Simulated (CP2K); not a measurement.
# Inner-shell spectrum of hydrogen sulfide dimer, part 2 of 2

Where do the core excitations of hydrogen sulfide dimer lie (S L₂,₃ edge), and which settings decide that?

CP2K 2026.2; core excitations of hydrogen sulfide dimer by linear-response TDDFT with core-valence separation.

So far. Step 2 (Geometry): The optimisation converged. Bond lengths (Å): S–H 1.350 to 1.353.

## (4) GW2X correction, S L₂,₃ edge

Level of this step: core excitations by linear-response TDDFT with core-valence separation, all-electron GAPW, PBEh(45%), GW2X correction of the core level, spin-orbit coupling (CP2K).

Changed: GW2X switched on. The orbitals of the earlier run with this functional and basis are copied in, so most of the SCF is skipped.

Input file run.inp:

```
&GLOBAL
  PROJECT mol
  RUN_TYPE ENERGY
  PRINT_LEVEL LOW
  PREFERRED_DIAG_LIBRARY SCALAPACK
&END GLOBAL
&FORCE_EVAL
  &DFT
    BASIS_SET_FILE_NAME EMSL_BASIS_SETS
    POTENTIAL_FILE_NAME POTENTIAL
    AUTO_BASIS RI_XAS MEDIUM
    CHARGE 0
    &MGRID
      CUTOFF 300
      REL_CUTOFF 50
      NGRIDS 5
    &END MGRID
    &QS
      METHOD GAPW
    &END QS
    &POISSON
      PERIODIC NONE
      PSOLVER WAVELET
    &END POISSON
    &SCF
      SCF_GUESS RESTART
      EPS_SCF 1.0E-07
      MAX_SCF 60
    &END SCF
    &RELATIVISTIC
      METHOD ZORA
      ZORA_TYPE MP
      TRANSFORMATION ATOM
    &END RELATIVISTIC
    &XC
      &XC_FUNCTIONAL
        &HYB_GGA_XC_PBEH
          _BETA 0.45
        &END HYB_GGA_XC_PBEH
      &END XC_FUNCTIONAL
      &HF
        FRACTION 0.45
        &MEMORY
          MAX_MEMORY 4800
        &END MEMORY
      &END HF
    &END XC
    &XAS_TDP
      &DONOR_STATES
        DEFINE_EXCITED BY_INDEX
        ATOM_LIST 1 2
        STATE_TYPES 2p 2p
        N_SEARCH 10
        LOCALIZE
      &END DONOR_STATES
      TAMM_DANCOFF T
      N_EXCITED 14
      EXCITATIONS RCS_SINGLET
      EXCITATIONS RCS_TRIPLET
      SOC
      GRID S 150 200
      &KERNEL
        RI_REGION 3
        &XC_FUNCTIONAL
          &HYB_GGA_XC_PBEH
            _BETA 0.45
          &END HYB_GGA_XC_PBEH
        &END XC_FUNCTIONAL
        &EXACT_EXCHANGE
          FRACTION 0.45
        &END EXACT_EXCHANGE
      &END KERNEL
      &GW2X
      &END GW2X
    &END XAS_TDP
    &LOCALIZE
    &END LOCALIZE
  &END DFT
  &SUBSYS
    &CELL
      ABC 13 13 13
      PERIODIC NONE
    &END CELL
    &TOPOLOGY
      &CENTER_COORDINATES
      &END CENTER_COORDINATES
    &END TOPOLOGY
    &COORD
      S    -1.623527    2.021976    0.419474
      S     0.995087   -1.346571   -0.151165
      H    -1.796725    1.280683    1.533895
      H    -0.719196    1.139785   -0.064997
      H     0.856556   -2.029623   -1.308884
      H     2.287806   -1.066251   -0.428323
    &END COORD
    &KIND S
      BASIS_SET aug-cc-pVTZ
      POTENTIAL ALL
    &END KIND
    &KIND H
      BASIS_SET aug-cc-pVTZ
      POTENTIAL ALL
    &END KIND
  &END SUBSYS
&END FORCE_EVAL
```

The run is started by

```bash
OMP_NUM_THREADS=2 cp2k.psmp -i run.inp -o run.out
```

Numbers of over 12 decimals in the logs are rounded to 6 here.

Log:

```text
 [... SCF ...]
 Total energy:                                              -801.621554
 [...]
  # Start of calculations for donor state of type 2p for atom   1 of kind S
    The following localized MO(s) have been associated with the donor state(s)
    based on the overlap with the components of a minimal STO basis:
                                             Spin   MO index     overlap(sum)
                                                1          8          1.68714
                                                1          9          1.58122
                                                1         10          1.44062
    The next best overlap for spin 1 is 0.01192 for MO with index    4
    Mulliken population analysis retricted to the associated MO(s) yields:
                                                  Spin  MO index     charge
                                                     1         8      1.021
[...]
- GW2X correction for donor MO with spin  1 and MO index    8:
                             iteration                convergence (eV)
                                     1                        9.674102
                                     2                        1.031084
                                     3                       -0.018210
                                     4                       -0.019166
[...]
Final GW2X shift for this donor MO (eV):   2.580753
    - GW2X correction for donor MO with spin  1 and MO index    9:
                             iteration                convergence (eV)
[...]
Final GW2X shift for this donor MO (eV):   2.658359
    - GW2X correction for donor MO with spin  1 and MO index   10:
                             iteration                convergence (eV)
[...]
Final GW2X shift for this donor MO (eV):   2.687886
    Calculations done:
    First singlet XAS excitation energy (eV):                165.601139
    First triplet XAS excitation energy (eV):                165.094830
    First SOC XAS excitation energy (eV):                    164.818992
    Ionization potentials for XPS (GW2X + SOC):              170.520068
                                                             169.489045
                                                             169.398294
  # Start of calculations for donor state of type 2p for atom   2 of kind S
    The following localized MO(s) have been associated with the donor state(s)
    based on the overlap with the components of a minimal STO basis:
                                             Spin   MO index     overlap(sum)
[...]
The next best overlap for spin 1 is 0.01140 for MO with index    3
    Mulliken population analysis retricted to the associated MO(s) yields:
                                                  Spin  MO index     charge
[...]
1         6      1.012
                                                     1         7      1.001
    - GW2X correction for donor MO with spin  1 and MO index    5:
                             iteration                convergence (eV)
[...]
Final GW2X shift for this donor MO (eV):   2.516150
    - GW2X correction for donor MO with spin  1 and MO index    6:
                             iteration                convergence (eV)
[...]
Final GW2X shift for this donor MO (eV):   2.583170
    - GW2X correction for donor MO with spin  1 and MO index    7:
                             iteration                convergence (eV)
[...]
3                        0.062481
                                     4                        0.001772
      Final GW2X shift for this donor MO (eV):   2.688973
    Calculations done:
    First singlet XAS excitation energy (eV):                165.650497
    First triplet XAS excitation energy (eV):                165.156623
    First SOC XAS excitation energy (eV):                    164.873385
    Ionization potentials for XPS (GW2X + SOC):              170.964107
                                                             169.922851
                                                             169.908334
  !===========================================================================!
  !     End of TDDFPT driven X-rays absorption spectroscopy calculations      !
  !===========================================================================!
 ENERGY| Total FORCE_EVAL ( QS ) energy [hartree]           -800.449203
```

Elapsed: 54 s, on 2 threads of Arm Neoverse V1, shared host; peak memory 2.4 GiB; 80 s of CPU time.

The closing ENERGY line (-800.449 Ha) differs from the SCF total energy (-801.622 Ha); it is printed after the GW2X step and isn't used here.

The lowest line over the strength cut lies at 164.86 eV, against 162.25 eV (PBEh(45%), aug-cc-pVTZ).

Core ionisation energies at this level: S1 169.40/169.49/170.52 and S2 169.91/169.92/170.96 eV; the 2p½ level lies 1.08 eV above the 2p3/2 pair.

## (5) Another functional, S L₂,₃ edge

Changed: functional from PBEh(45%) to PBE0.

Input file run.inp:

```
&GLOBAL
  PROJECT mol
  RUN_TYPE ENERGY
  PRINT_LEVEL LOW
  PREFERRED_DIAG_LIBRARY SCALAPACK
&END GLOBAL
&FORCE_EVAL
  &DFT
    BASIS_SET_FILE_NAME EMSL_BASIS_SETS
    POTENTIAL_FILE_NAME POTENTIAL
    AUTO_BASIS RI_XAS MEDIUM
    CHARGE 0
    &MGRID
      CUTOFF 300
      REL_CUTOFF 50
      NGRIDS 5
    &END MGRID
    &QS
      METHOD GAPW
    &END QS
    &POISSON
      PERIODIC NONE
      PSOLVER WAVELET
    &END POISSON
    &SCF
      SCF_GUESS ATOMIC
      EPS_SCF 1.0E-07
      MAX_SCF 60
    &END SCF
    &RELATIVISTIC
      METHOD ZORA
      ZORA_TYPE MP
      TRANSFORMATION ATOM
    &END RELATIVISTIC
    &XC
      &XC_FUNCTIONAL
        &HYB_GGA_XC_PBEH
        &END HYB_GGA_XC_PBEH
      &END XC_FUNCTIONAL
      &HF
        FRACTION 0.25
        &MEMORY
          MAX_MEMORY 4800
        &END MEMORY
      &END HF
    &END XC
    &XAS_TDP
      &DONOR_STATES
        DEFINE_EXCITED BY_INDEX
        ATOM_LIST 1 2
        STATE_TYPES 2p 2p
        N_SEARCH 10
        LOCALIZE
      &END DONOR_STATES
      TAMM_DANCOFF T
      N_EXCITED 14
      EXCITATIONS RCS_SINGLET
      EXCITATIONS RCS_TRIPLET
      SOC
      GRID S 150 200
      &KERNEL
        RI_REGION 3
        &XC_FUNCTIONAL
          &HYB_GGA_XC_PBEH
          &END HYB_GGA_XC_PBEH
        &END XC_FUNCTIONAL
        &EXACT_EXCHANGE
          FRACTION 0.25
        &END EXACT_EXCHANGE
      &END KERNEL
    &END XAS_TDP
    &LOCALIZE
    &END LOCALIZE
  &END DFT
  &SUBSYS
    &CELL
      ABC 13 13 13
      PERIODIC NONE
    &END CELL
    &TOPOLOGY
      &CENTER_COORDINATES
      &END CENTER_COORDINATES
    &END TOPOLOGY
    &COORD
      S    -1.623527    2.021976    0.419474
      S     0.995087   -1.346571   -0.151165
      H    -1.796725    1.280683    1.533895
      H    -0.719196    1.139785   -0.064997
      H     0.856556   -2.029623   -1.308884
      H     2.287806   -1.066251   -0.428323
    &END COORD
    &KIND S
      BASIS_SET aug-cc-pVTZ
      POTENTIAL ALL
    &END KIND
    &KIND H
      BASIS_SET aug-cc-pVTZ
      POTENTIAL ALL
    &END KIND
  &END SUBSYS
&END FORCE_EVAL
```

Log:

```text
 [... SCF ...]
 Total energy:                                              -801.562395
 [...]
  # Start of calculations for donor state of type 2p for atom   1 of kind S
    The following localized MO(s) have been associated with the donor state(s)
    based on the overlap with the components of a minimal STO basis:
                                             Spin   MO index     overlap(sum)
                                                1          8          1.68701
[...]
1         7      1.001
    Calculations done:
    First singlet XAS excitation energy (eV):                159.521226
    First triplet XAS excitation energy (eV):                159.211907
    First SOC XAS excitation energy (eV):                    158.875869
  !===========================================================================!
  !     End of TDDFPT driven X-rays absorption spectroscopy calculations      !
  !===========================================================================!
 ENERGY| Total FORCE_EVAL ( QS ) energy [hartree]           -801.562395
```

Wall time 81 s (2 threads); peak memory 1.9 GiB; 2.2 min of CPU time.

The lowest line over the strength cut lies at 158.82 eV, against 162.25 eV (PBEh(45%), aug-cc-pVTZ).

## (6) Another basis, S L₂,₃ edge

Changed: basis from aug-cc-pVTZ to pc-1.

Input file run.inp:

```
&GLOBAL
  PROJECT mol
  RUN_TYPE ENERGY
  PRINT_LEVEL LOW
  PREFERRED_DIAG_LIBRARY SCALAPACK
&END GLOBAL
&FORCE_EVAL
  &DFT
    BASIS_SET_FILE_NAME EMSL_BASIS_SETS
    POTENTIAL_FILE_NAME POTENTIAL
    AUTO_BASIS RI_XAS MEDIUM
    CHARGE 0
    &MGRID
      CUTOFF 300
      REL_CUTOFF 50
      NGRIDS 5
    &END MGRID
    &QS
      METHOD GAPW
    &END QS
    &POISSON
      PERIODIC NONE
      PSOLVER WAVELET
    &END POISSON
    &SCF
      SCF_GUESS ATOMIC
      EPS_SCF 1.0E-07
      MAX_SCF 60
    &END SCF
    &RELATIVISTIC
      METHOD ZORA
      ZORA_TYPE MP
      TRANSFORMATION ATOM
    &END RELATIVISTIC
    &XC
      &XC_FUNCTIONAL
        &HYB_GGA_XC_PBEH
          _BETA 0.45
        &END HYB_GGA_XC_PBEH
      &END XC_FUNCTIONAL
      &HF
        FRACTION 0.45
        &MEMORY
          MAX_MEMORY 4800
        &END MEMORY
      &END HF
    &END XC
    &XAS_TDP
      &DONOR_STATES
        DEFINE_EXCITED BY_INDEX
        ATOM_LIST 1 2
        STATE_TYPES 2p 2p
        N_SEARCH 10
        LOCALIZE
      &END DONOR_STATES
      TAMM_DANCOFF T
      N_EXCITED 14
      EXCITATIONS RCS_SINGLET
      EXCITATIONS RCS_TRIPLET
      SOC
      GRID S 150 200
      &KERNEL
        RI_REGION 3
        &XC_FUNCTIONAL
          &HYB_GGA_XC_PBEH
            _BETA 0.45
          &END HYB_GGA_XC_PBEH
        &END XC_FUNCTIONAL
        &EXACT_EXCHANGE
          FRACTION 0.45
        &END EXACT_EXCHANGE
      &END KERNEL
    &END XAS_TDP
    &LOCALIZE
    &END LOCALIZE
  &END DFT
  &SUBSYS
    &CELL
      ABC 13 13 13
      PERIODIC NONE
    &END CELL
    &TOPOLOGY
      &CENTER_COORDINATES
      &END CENTER_COORDINATES
    &END TOPOLOGY
    &COORD
      S    -1.623527    2.021976    0.419474
      S     0.995087   -1.346571   -0.151165
      H    -1.796725    1.280683    1.533895
      H    -0.719196    1.139785   -0.064997
      H     0.856556   -2.029623   -1.308884
      H     2.287806   -1.066251   -0.428323
    &END COORD
    &KIND S
      BASIS_SET pc-1
      POTENTIAL ALL
    &END KIND
    &KIND H
      BASIS_SET pc-1
      POTENTIAL ALL
    &END KIND
  &END SUBSYS
&END FORCE_EVAL
```

Log:

```text
 [... SCF ...]
 Total energy:                                              -801.650654
 [...]
  # Start of calculations for donor state of type 2p for atom   1 of kind S
    The following localized MO(s) have been associated with the donor state(s)
    based on the overlap with the components of a minimal STO basis:
                                             Spin   MO index     overlap(sum)
                                                1          8          1.68542
[...]
1         7      1.000
    Calculations done:
    First singlet XAS excitation energy (eV):                163.386384
    First triplet XAS excitation energy (eV):                163.179034
    First SOC XAS excitation energy (eV):                    162.816509
  !===========================================================================!
  !     End of TDDFPT driven X-rays absorption spectroscopy calculations      !
  !===========================================================================!
 ENERGY| Total FORCE_EVAL ( QS ) energy [hartree]           -801.650654
```

Wall time 42 s (2 threads); peak memory 1.1 GiB.

The lowest line over the strength cut lies at 162.99 eV, against 162.25 eV (PBEh(45%), aug-cc-pVTZ).

| atom | energy (eV) | states | strength, one atom |
| --- | --- | --- | --- |
| S1 (bonded to 2 H) | 162.99 | 1 | 0.0019 |
|  | 163.25 | 1 | 0.0021 |
|  | 163.70 | 1 | 0.0011 |
|  | 163.85 | 1 | 0.0057 |
| S2 (bonded to 2 H) | 163.02 | 1 | 0.0018 |
|  | 163.28 | 1 | 0.0023 |
|  | 163.68 | 1 | 0.0011 |
|  | 163.83 | 1 | 0.0059 |

## (7) The S L₂,₃ edge level by level

| level | exact exchange (%) | S1 (eV) | S2 (eV) |
| --- | --- | --- | --- |
| PBE0 | 25 | 159.4 | 159.5 |
| PBEh(45%) | 45 | 162.7 | 162.8 |
| PBEh(45%) + GW2X | 45 | 165.4 | 165.4 |

First maxima of the broadened partial spectra.

## (8) Summary of results

```yaml
s_l_edge_leading_lines_pbeh_45_gw2x: S1 165.29 eV and S2 165.32 eV
```

At PBEh(45%) + GW2X the leading lines run from S1 (bonded to 2 H) to S2 (bonded to 2 H) over 0.03 eV. Lines are vertical, at one geometry, with no vibrational structure. GW2X ionisation energies and lines can be off by 1 to 2 eV either way, and a good line position may hide errors that cancel. Rydberg lines, and the discretised continuum above threshold, depend on the basis and the box. This is one low-energy arrangement of the cluster, relaxed without a dispersion correction; others exist.

[Banner, clock and machine lines of the logs are left out without a mark of their own.]

[Logs are printed without paths, hosts, clocks, repeated set-up lines and the standing remarks that a program may print on its own settings, such as how far it seeks lower states.]

[Hosts, paths, dates, database ids (printed as entryN), source tags and the programs' standing remarks are cut or masked in the printed files.]
